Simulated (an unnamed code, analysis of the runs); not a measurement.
# Scatterers in a linear Au chain, part 4 of 5

Which defect blocks the current most, and in which spin?

unnamed code; DFT PBE, plane waves, PAW; relaxation of a chain's period (the session's first sound run).

So far, conductance of the junction (G₀): step 5 (transmission, 15 atoms, defect NO placed at the side, top …) 0.973. Also absolute moment (μB): step 4 (relaxing the junction, 15 atoms, defect NO placed at the …) 0.201; step 5 0.220.

## Step 7: Relaxing the junction, 13 atoms, defect one Au replaced by W

This step: DFT PBE, plane waves, PAW; relaxation of a junction in a chain, ends held (unnamed code).

System of this step: linear Au chain, one Au replaced by W. The cell holds 13 atoms: 12 Au and 1 W. Its edges and angles: a = 7.500 Å, b = 7.500 Å, c = 34.026 Å, α = 90.0°, β = 90.0°, γ = 90.0°. Regions: held atoms, 7 atoms (7 Au); free atoms, 6 atoms (5 Au and 1 W). Vacuum lies along a and b. The structure's axis is c.

6 atoms at the defect are free to relax, while 7 stay where the perfect chain has them, so that the ends still repeat as a lead.

File input.yaml:

```yaml
crystal:
  lattice:
    - [7.5, 0.0, 0.0]
    - [0.0, 7.5, 0.0]
    - [0.0, 0.0, 34.0256966872]
  atoms:
    - { symbol: Au, position: [0.5, 0.5, 0.0] }
    - { symbol: Au, position: [0.5, 0.5, 0.075865053] }
    - { symbol: Au, position: [0.5, 0.5, 0.151730106] }
    - { symbol: Au, position: [0.5, 0.5, 0.227595159] }
    - { symbol: Au, position: [0.5, 0.5, 0.303460212] }
    - { symbol: Au, position: [0.5, 0.5, 0.379325265] }
    - { symbol: W, position: [0.5, 0.5, 0.462067473], spin: 2.0 }
    - { symbol: Au, position: [0.5, 0.5, 0.544809682] }
    - { symbol: Au, position: [0.5, 0.5, 0.620674735] }
    - { symbol: Au, position: [0.5, 0.5, 0.696539788] }
    - { symbol: Au, position: [0.5, 0.5, 0.772404841] }
    - { symbol: Au, position: [0.5, 0.5, 0.848269894] }
    - { symbol: Au, position: [0.5, 0.5, 0.924134947] }
magnetization:
  spin_polarized: true
kpoints:
  mp_grid: { grid: [1, 1, 2] }
scf:
  occupations: { method: fermi_dirac, width: 0.05 }
hamiltonian:
  xc: pbe
relax:
  constraints: [{ sites: [0, 1, 2, 3, 10, 11, 12] }]
  f_tol: 0.03
  max_steps: 40
```

The run is started by

```bash
$ dft run input.yaml --threads 4 --pin off --max-ram 8192MiB --backend cpu --events-out ev --progress --plain --runs-dir out
```

Numbers of over 12 decimals in the logs are rounded to 6 here.

The program printed:

```text
Warning: crystal.symmetry: narrowed to the stabiliser of the relax constraints — unitary ops 16 → 8; lowered at sites 3, 9 (the operations that carried what is held of a site onto what its image site leaves free; the constrained walk keeps no symmetry that its constraints do not admit)
[...]
Crystal: 13 atoms, lattice volume = 1913.945 Å³
Basis set: ecut = 420 eV, 37457 PW (Γ), exchange–correlation on 108×108×480 points (8 copies of the dense FFT grid, shifted against one another)
Bands: 147, of which v1, the nominal top of the filled ones, is band 121 counted from 1 (120 counted from 0)
Symmetry: 8 space group operations
k-points: 2
[...]
Starting moments: Σ|m| = 2 μB on 1 of 13 sites
[...]
SCF iter   1: F=—  HF=-168154.170010 eV  |F-HF|=—  |Δ(HF+E_count)|=         —  Δρ=1.00e-2 (↑1.00e-2 ↓9.60e-3)  dr2=2.50e1  dr2_m=1.53e-1  M=2.365 μB ∫|m|=3.042 μB  β_m=0.30  ethr=3.10e-3  ⟨swp⟩=7.0  Hψ=2318  notcnv=0  defer=6
[...]
SCF iter  14: F=-168153.204622 eV  HF=-168153.204623 eV  |F-HF|=9.52e-7  |Δ(HF+E_count)|=   8.56e-8  Δρ=3.12e-6 (↑3.12e-6 ↓2.93e-6)  dr2=1.38e-6  dr2_m=2.27e-8  M=3.456 μB ∫|m|=4.897 μB  ethr=5.32e-9  ⟨swp⟩=2.0  Hψ=1456  notcnv=0
SCF 1 converged in 14 iterations: F = -168153.204622 eV  dr2 = 1.38e-6
[...]
relax step   1: F+E_penalty+E_count = -168153.20462208 eV  Δ(F+E_penalty+E_count) = +0.000e0 eV  max|allowed force component| = 1.721e0 eV/Å  Δτ_max = 0.0000 Å  (14 SCF iters, dr2 threshold 2.25e-5 eV, accepted)
[...]
SCF iter  11: F=-168153.694149 eV  HF=-168153.694225 eV  |F-HF|=7.53e-5  |Δ(HF+E_count)|=   2.77e-6  Δρ=2.03e-5 (↑2.03e-5 ↓1.05e-5)  dr2=8.08e-5  dr2_m=1.78e-6  M=3.424 μB ∫|m|=4.427 μB  ethr=4.13e-8  ⟨swp⟩=2.2  Hψ=1469  notcnv=0
SCF 2 converged in 11 iterations: F = -168153.694149 eV  dr2 = 8.08e-5
[...]
relax step   2: F+E_penalty+E_count = -168153.69414929 eV  Δ(F+E_penalty+E_count) = -4.895e-1 eV  max|allowed force component| = 7.112e-1 eV/Å  Δτ_max = 0.1947 Å  (11 SCF iters, dr2 threshold 1.00e-4 eV, accepted)
[...]
SCF iter   1: F=—  HF=-168153.885204 eV  |F-HF|=—  |Δ(HF+E_count)|=         —  Δρ=3.72e-3 (↑3.72e-3 ↓2.83e-3)  dr2=1.93e0  dr2_m=4.39e-2  M=3.118 μB ∫|m|=3.971 μB  β_m=0.30  ethr=9.78e-4  ⟨swp⟩=1.5  Hψ=2056  notcnv=0  defer=48
eigensolver tolerance schedule: the retry pair's looser diagonalisation over-reported the residual by 0.23 of it (diagonalisation noise at 0.12 of the residual, at the tolerance the schedule requests for it); recorded, not acted on — ethr = c·dr2/N_el stays at c = 1.0e-1
[...]
SCF iter   2: F=—  HF=-168154.608980 eV  |F-HF|=—  |Δ(HF+E_count)|=   7.24e-1  Δρ=8.06e-3 (↑8.06e-3 ↓5.83e-3)  dr2=4.39e1  dr2_m=9.33e-2  M=4.112 μB ∫|m|=4.779 μB  β_m=0.11  ethr=7.96e-4  ⟨swp⟩=3.0  Hψ=681  notcnv=0  defer=68  recentre
[...]
SCF iter  13: F=-168153.756914 eV  HF=-168153.756931 eV  |F-HF|=1.73e-5  |Δ(HF+E_count)|=   9.97e-7  Δρ=1.08e-5 (↑1.08e-5 ↓1.05e-5)  dr2=2.04e-5  dr2_m=1.91e-7  M=3.377 μB ∫|m|=4.088 μB  ethr=1.31e-8  ⟨swp⟩=2.0  Hψ=1724  notcnv=0
SCF 3 converged in 13 iterations: F = -168153.756914 eV  dr2 = 2.04e-5
relax step   3: F+E_penalty+E_count = -168153.75691382 eV  Δ(F+E_penalty+E_count) = -6.276e-2 eV  max|allowed force component| = 5.678e-1 eV/Å  Δτ_max = 0.1937 Å  (13 SCF iters, dr2 threshold 3.16e-5 eV, accepted)
[...]
relax step   4: F+E_penalty+E_count = -168153.78363716 eV  Δ(F+E_penalty+E_count) = -2.672e-2 eV  max|allowed force component| = 2.806e-2 eV/Å  Δτ_max = 0.0585 Å  (14 SCF iters, dr2 threshold 5.50e-5 eV, accepted)
[...]
SCF iter  14: F=-168153.783660 eV  HF=-168153.783660 eV  |F-HF|=2.72e-8  |Δ(HF+E_count)|=   1.46e-9  Δρ=3.32e-7 (↑3.32e-7 ↓1.24e-7)  dr2=2.84e-8  dr2_m=4.22e-10  M=3.394 μB ∫|m|=4.199 μB  ethr=1.45e-11  ⟨swp⟩=2.0  Hψ=1397  notcnv=0
SCF 5 converged in 14 iterations: F = -168153.783660 eV  dr2 = 2.84e-8
relax step   5: F+E_penalty+E_count = -168153.78366015 eV  Δ(F+E_penalty+E_count) = -2.299e-5 eV  max|allowed force component| = 2.785e-2 eV/Å  Δτ_max = 0.0000 Å  (14 SCF iters, accepted)
SCF converged after 14 iterations
Magnetization: 3.3940 μB (122.6970 up, 119.3030 down)
Absolute magnetization: 4.2081 μB (∫|ρ↑−ρ↓|, with the PAW one-centre terms)
[...]
Per-site moments (μB) at R_I (Å): [(-0.019786, 1.064812), (-0.022078, 1.064812), (-0.027766, 1.064812), (-0.037027, 1.064812), (-0.048097, 1.107534), (-0.013373, 1.044735), (2.209211, 1.044626), (-0.012283, 1.044626), (-0.045429, 1.103378), (-0.031194, 1.103378), (-0.019634, 1.064812), (-0.018103, 1.064812), (-0.018573, 1.064812)]
Free energy (F): -168153.783660 eV
[...]
Internal energy: -168153.639552 eV  (E = F + TS)
E sigma→0 (E₀):  -168153.711606 eV
Entropy (-TS):   -0.144108 eV (-11.085 meV/atom)
Fermi energy:    -3.151302 eV
[...]
--- Forces (eV/Å), atoms counted from 1 ---
  atom   1  Au    -0.00000000     0.00000000    -0.00625092
  atom   2  Au    -0.00000000    -0.00000000    -0.01856145
  atom   3  Au    -0.00000000    -0.00000000    -0.00593133
  atom   4  Au     0.00000000     0.00000000     0.66058160
  atom   5  Au     0.00000000     0.00000000     0.00281592
  atom   6  Au     0.00000000     0.00000000     0.02785073
  atom   7  W     -0.00000000     0.00000000    -0.00849773
  atom   8  Au    -0.00000000     0.00000000    -0.02669104
  atom   9  Au    -0.00000000     0.00000000    -0.00306170
  atom  10  Au     0.00000000     0.00000000     0.00499006
  atom  11  Au    -0.00000000     0.00000000    -0.62586589
  atom  12  Au    -0.00000000    -0.00000000    -0.02098661
  atom  13  Au     0.00000000     0.00000000     0.01961200
  max |Σ_I F_I| component: 3.64e-6 eV/Å
--- Relaxed structure (5 steps of the walk, 5 accepted, 0 SCFs on fresh bases) ---
  F+E_penalty+E_count = -168153.78366015 eV   max|allowed force component| = 2.785e-2 eV/Å
  atoms:
    - { symbol: Au, position: [0.5, 0.5, -3.846153256992225e-11] }
    - { symbol: Au, position: [0.5, 0.5, 0.075865] }
    - { symbol: Au, position: [0.5, 0.5, 0.151730] }
    - { symbol: Au, position: [0.5, 0.5, 0.227595] }
    - { symbol: Au, position: [0.5, 0.5, 0.306504] }
    - { symbol: Au, position: [0.5, 0.5, 0.385887] }
    - { symbol: W, position: [0.5, 0.5, 0.460322] }
    - { symbol: Au, position: [0.5, 0.5, 0.534749] }
    - { symbol: Au, position: [0.5, 0.5, 0.614110] }
    - { symbol: Au, position: [0.5, 0.5, 0.692723] }
    - { symbol: Au, position: [0.5, 0.5, 0.772405] }
    - { symbol: Au, position: [0.5, 0.5, 0.848270] }
    - { symbol: Au, position: [0.5, 0.5, 0.924135] }
```

It took 2.5 min on 4 threads of Arm Neoverse V1, shared host; peak memory 4.2 GiB; 9.7 min of CPU time.

The steps of the relaxation:

```csv
step,energy less that of the first step (eV),largest force component (eV/Å)
1,0.0000,1.7212
2,-0.4895,0.7112
3,-0.5523,0.5678
4,-0.5790,0.0281
5,-0.5790,0.0279
```

The atoms that moved most (Å):

```csv
atom,dx,dy,dz,length
Au8,0.000,0.000,-0.342,0.342
Au9,0.000,0.000,-0.223,0.223
Au6,0.000,0.000,0.223,0.223
Au10,0.000,0.000,-0.130,0.130
Au5,0.000,0.000,0.104,0.104
W7,0.000,0.000,-0.059,0.059
```

Numbers from this step:

| Item | Value |
| --- | --- |
| energy at zero smearing | -168153.7116 eV |
| total moment | 3.394 μB |
| absolute moment | 4.208 μB |

Site moment by atom:

```csv
atom,site moment (μB)
Au1,-0.02
Au2,-0.02
Au3,-0.03
Au4,-0.04
Au5,-0.05
Au6,-0.01
W7,2.21
Au8,-0.01
Au9,-0.05
Au10,-0.03
Au11,-0.02
Au12,-0.02
Au13,-0.02
```

The largest force component on a free atom ends at 0.028 eV/Å, under the limit of 0.03. W ends nearest to Au at 2.53 Å and Au at 2.53 Å; its sphere holds +2.21 μB.

## Step 8: The open system, 13 atoms, defect one Au replaced by W

This step: DFT PBE, plane waves, PAW; transmission of a junction in a chain (unnamed code).

The transmission is computed for this geometry in the same way.

File input.yaml:

```yaml
crystal:
  lattice:
    - [7.5, 0.0, 0.0]
    - [0.0, 7.5, 0.0]
    - [0.0, 0.0, 34.0256966872]
  atoms:
    - { symbol: Au, position: [0.5, 0.5, 0.0] }
    - { symbol: Au, position: [0.5, 0.5, 0.075865053] }
    - { symbol: Au, position: [0.5, 0.5, 0.151730106] }
    - { symbol: Au, position: [0.5, 0.5, 0.227595159] }
    - { symbol: Au, position: [0.5, 0.5, 0.3065041029] }
    - { symbol: Au, position: [0.5, 0.5, 0.3858871555] }
    - { symbol: W, position: [0.5, 0.5, 0.4603218424], spin: 2.21 }
    - { symbol: Au, position: [0.5, 0.5, 0.5347487088] }
    - { symbol: Au, position: [0.5, 0.5, 0.6141099432] }
    - { symbol: Au, position: [0.5, 0.5, 0.6927227397] }
    - { symbol: Au, position: [0.5, 0.5, 0.772404841] }
    - { symbol: Au, position: [0.5, 0.5, 0.848269894] }
    - { symbol: Au, position: [0.5, 0.5, 0.924134947] }
magnetization:
  spin_polarized: true
kpoints:
  mp_grid: { grid: [1, 1, 4] }
scf:
  occupations: { method: fermi_dirac, width: 0.05 }
hamiltonian:
  xc: pbe
output:
  transmission:
    e_range: [-2, 2]
    de: 0.035
    kmesh: [1, 1]
    reduced_basis: true
    leads: [[12, 0]]
  dos: { projected: true, e_range: [-4, 3] }
  write_potential: true
  write_density: true
  volumetric_format: npy
```

The program printed:

```text
[...]
Crystal: 13 atoms, lattice volume = 1913.945 Å³
Basis set: ecut = 420 eV, 37457 PW (Γ)
Bands: 147, of which v1, the nominal top of the filled ones, is band 121 counted from 1 (120 counted from 0)
Symmetry: 8 space group operations
[...]
k-points: 3 of 4 (time reversal used)
[...]
Starting moments: Σ|m| = 2.21 μB on 1 of 13 sites
[...]
SCF iter   1: F=—  HF=-168155.702262 eV  |F-HF|=—  |Δ(HF+E_count)|=         —  Δρ=1.13e-2 (↑1.13e-2 ↓9.70e-3)  dr2=3.54e1  dr2_m=1.59e-1  M=1.890 μB ∫|m|=2.723 μB  β_m=0.30  ethr=3.10e-3  ⟨swp⟩=7.0  Hψ=3627  notcnv=0  defer=1
[...]
SCF iter  27: F=-168153.767245 eV  HF=-168153.767245 eV  |F-HF|=5.29e-8  |Δ(HF+E_count)|=   4.71e-9  Δρ=4.84e-7 (↑4.84e-7 ↓2.72e-7)  dr2=5.35e-8  dr2_m=1.27e-9  M=3.439 μB ∫|m|=4.178 μB  ethr=2.85e-11  ⟨swp⟩=13.0  Hψ=3441  notcnv=0
SCF 1 converged in 27 iterations: F = -168153.767245 eV  dr2 = 5.35e-8
[...]
transmission: 86 of 516 steps passed
transmission: 129 of 516 steps passed
[...]
transmission: 516 of 516 steps passed
[...]
SCF converged after 27 iterations
Magnetization: 3.4395 μB (122.7197 up, 119.2803 down)
Absolute magnetization: 4.1871 μB (∫|ρ↑−ρ↓|, with the PAW one-centre terms)
[...]
Per-site moments (μB) at R_I (Å): [(-0.017907, 1.064812), (-0.019930, 1.064812), (-0.025432, 1.064812), (-0.036281, 1.064812), (-0.047364, 1.107534), (-0.014292, 1.044735), (2.205997, 1.044626), (-0.013146, 1.044626), (-0.044815, 1.103378), (-0.030137, 1.103378), (-0.016948, 1.064812), (-0.016046, 1.064812), (-0.016436, 1.064812)]
Free energy (F): -168153.767245 eV
[...]
Internal energy: -168153.596638 eV  (E = F + TS)
E sigma→0 (E₀):  -168153.681941 eV
Entropy (-TS):   -0.170607 eV (-13.124 meV/atom)
Fermi energy:    -3.160267 eV
[...]
--- Band table (eV; the first three rows and the last of 6) ---
  k-point 0 ↑: bands = [... 117 lower, -3.5200, -3.5200, -3.3577, -3.2780, -3.2780, -3.0890, -3.0890, -2.9985, ... 22 higher]
  k-point 1 ↑: bands = [... 117 lower, -3.5391, -3.5060, -3.3573, -3.2648, -3.2648, -3.1796, -3.0932, -3.0932, ... 22 higher]
  k-point 2 ↑: bands = [... 117 lower, -3.5572, -3.4064, -3.3565, -3.3238, -3.2522, -3.2522, -3.0978, -3.0978, ... 22 higher]
  k-point 2 ↓: bands = [... 117 lower, -3.3001, -3.2748, -3.2748, -2.3226, -2.1304, -1.8448, -1.8448, -1.7605, ... 22 higher]
--- Transmission ---
  basis      : 497 plane waves across, 43 finite elements along
  points     : 1, standing for a mesh of 1 x 1
[...]
filled         : 3.1 meV over the level at which it is neutral
    channels       : 3.000000e0 up, 1.000000e0 down
[...]
junction   : crystal 0 to crystal 0, 0.59 to 32.04 Å
    transmission   : 8.841808e-1 up, 8.156524e-1 down
[...]
conductance    : 1.1809e14 S/m² at 300 K (1.1828e14 on every other energy)
[...]
resistance     : 4.4079e-3 Ω µm² beyond half of each lead's own
```

Run time: 4 min. Hardware: 4 threads; peak memory 4.8 GiB; 14 min of CPU time.

Numbers from this step:

```yaml
energy_at_zero_smearing: -168153.6819 eV
total_moment: 3.439 μB
absolute_moment: 4.187 μB
transmission_at_the_energy_nearest_the_fermi_level_spin_up: 0.8842
transmission_at_the_energy_nearest_the_fermi_level_spin_down: 0.8157
channels_at_the_energy_nearest_the_fermi_level_spin_up: 3
step_of_the_lead_s_hamiltonian: 10.1 meV
conductance_of_the_junction: 0.8573 G₀
```

Table of transmission by energy, zero at the Fermi level:

```csv
energy (eV),spin up,spin down
-2.00,0.350,0.134
-1.90,0.227,0.0701
-1.79,0.172,0.0464
-1.69,0.316,0.134
-1.58,0.795,0.477
-1.48,1.12,0.949
-1.37,1.02,0.972
-1.23,0.711,0.588
-1.12,0.484,0.308
-1.02,0.442,0.198
-0.95,1.06,0.228
-0.92,1.03,0.290
-0.81,0.809,0.687
-0.70,0.742,0.923
-0.60,0.842,0.901
-0.49,0.840,0.827
-0.39,0.851,0.788
-0.28,0.891,0.789
-0.18,0.937,0.810
-0.14,0.950,0.818
-0.07,0.949,0.812
-0.01,0.884,0.816
0.07,0.876,0.821
0.17,0.885,0.829
0.28,0.891,0.836
0.38,0.896,0.843
0.48,0.898,0.848
0.59,0.899,0.852
0.69,0.898,0.855
0.80,0.895,0.857
0.91,0.891,0.858
1.01,0.885,0.861
1.11,0.878,0.868
1.22,0.870,0.889
1.36,0.859,0.894
1.47,0.850,0.642
1.57,0.842,0.724
1.68,0.835,0.742
1.78,0.828,0.748
1.89,0.823,0.750
1.99,0.818,0.751
```

Open channels of the lead against energy, zero at the Fermi level:

```csv
energy (eV),spin up,spin down
-2.000,3,3
-1.790,3,3
-1.615,3,3
-1.405,5,5
-1.195,5,5
-0.985,6,6
-0.810,4,4
-0.600,4,4
-0.390,4,4
-0.215,4,4
-0.005,3,1
0.205,1,1
0.415,1,1
0.590,1,1
0.800,1,1
1.010,1,1
1.185,1,1
1.395,1,1
1.605,1,1
1.815,1,1
```

Projected DOS an atom over height of the atomic layer and energy from the Fermi level. Layers: Au Au Au Au Au Au W Au Au Au Au Au Au (hydrogen named only where alone); broadened by a Gaussian of 0.15 eV, since few k-points sample the long cell.

Ten even steps from '0' (0.0 states/eV) to '9' (11.2 states/eV), each cell a mean:
```
0000005000000
0000002000000
0000000000000
0000000000000
0000000000000
1000002000001
2221001001222
1232100012331
3234103024323
6557304038656
6757601067676
5553900092445
1121410130212
1110210121111
1101110122110
1112161611211
2221070700122
1100010100011
0000020200000
0000040400000
0000031300000
0000010100000
```
Columns: height of the atomic layer (Å) from 0 to 31.4; rows upwards: energy from the Fermi level (eV) from -3.98 to 1.47.

The conductance is 0.857 G₀, with 3 spin-up and 1 spin-down channels open in the lead. The lead's Hamiltonian steps by 10.1 meV, which the program lets pass, though it counts in the error estimate.

## Step 9: Conductance and thermopower from T(E), 13 atoms

This step: Landauer integrals over the computed T(E), interpolated linearly between its energies (analysis of the runs above).

Numbers from this step:

```yaml
conductance_at_300_k_interpolated_from_t_e: 0.8573 G₀
thermopower_at_300_k: 1.813 μV/K
lorenz_number_over_l0: 1.007
spin_polarisation_of_the_transmission: 3.917 %
```

T(E) held rigid; rough near sharp steps of T(E). Table of conductance at 300 K by shift of the leads' level:

shift of the leads' level (eV), conductance at 300 K (G₀) and a bar from the least value:
```
     -1.6       0.55 ######
     -1.4       1.01 ##############################
     -1.2       0.58 #######
     -1.0       0.44 
     -0.8       0.75 #################
     -0.6       0.86 ######################
     -0.4       0.82 ####################
     -0.2       0.87 ######################
      0.0       0.86 ######################
      0.2       0.86 ######################
      0.4       0.87 #######################
      0.6       0.88 #######################
      0.8       0.88 #######################
      1.0       0.87 #######################
      1.2       0.88 #######################
      1.4       0.70 ##############
      1.6       0.78 ##################
```

T(E) held rigid; rough near sharp steps of T(E). Thermopower at 300 K against shift of the leads' level:

```csv
shift of the leads' level (eV),thermopower at 300 K (μV/K)
-1.6,-53.4
-1.4,5.87
-1.2,30.3
-1.0,-39.7
-0.8,-9.71
-0.6,0.256
-0.4,-0.0870
-0.2,-2.14
0.0,1.81
0.2,-0.574
0.4,-0.350
0.6,-0.121
0.8,0.0708
1.0,0.0788
1.2,-0.730
1.4,10.3
1.6,-1.10
```

The two levels move by half the bias each and T(E) is held rigid. Current from the zero-bias T(E) against bias:

```csv
bias (V),current from the zero-bias T(E) (μA)
0.000,0
0.100,6.65
0.200,13.3
0.300,20.0
0.400,26.7
0.500,33.4
0.600,40.0
0.700,46.6
0.800,53.2
0.900,59.7
1.000,66.3
1.100,73.0
1.200,79.7
1.300,86.4
1.400,93.1
1.500,99.6
1.600,106
1.700,112
1.800,118
1.900,124
2.000,129
```

The thermopower is 1.81 μV/K. The Lorenz ratio is 1.01, where the Wiedemann-Franz law gives 1. Moving the level by up to 0.1 eV either way gives -0.40 to 1.8 μV/K.

(Part 4 of 5 ends here.)

[Logs are printed without paths, hosts, clocks, repeated set-up lines and the standing remarks that a program may print on its own settings, such as how far it seeks lower states.]

[Hosts, paths, dates, database ids (printed as entryN), source tags and the programs' standing remarks are cut or masked in the printed files.]
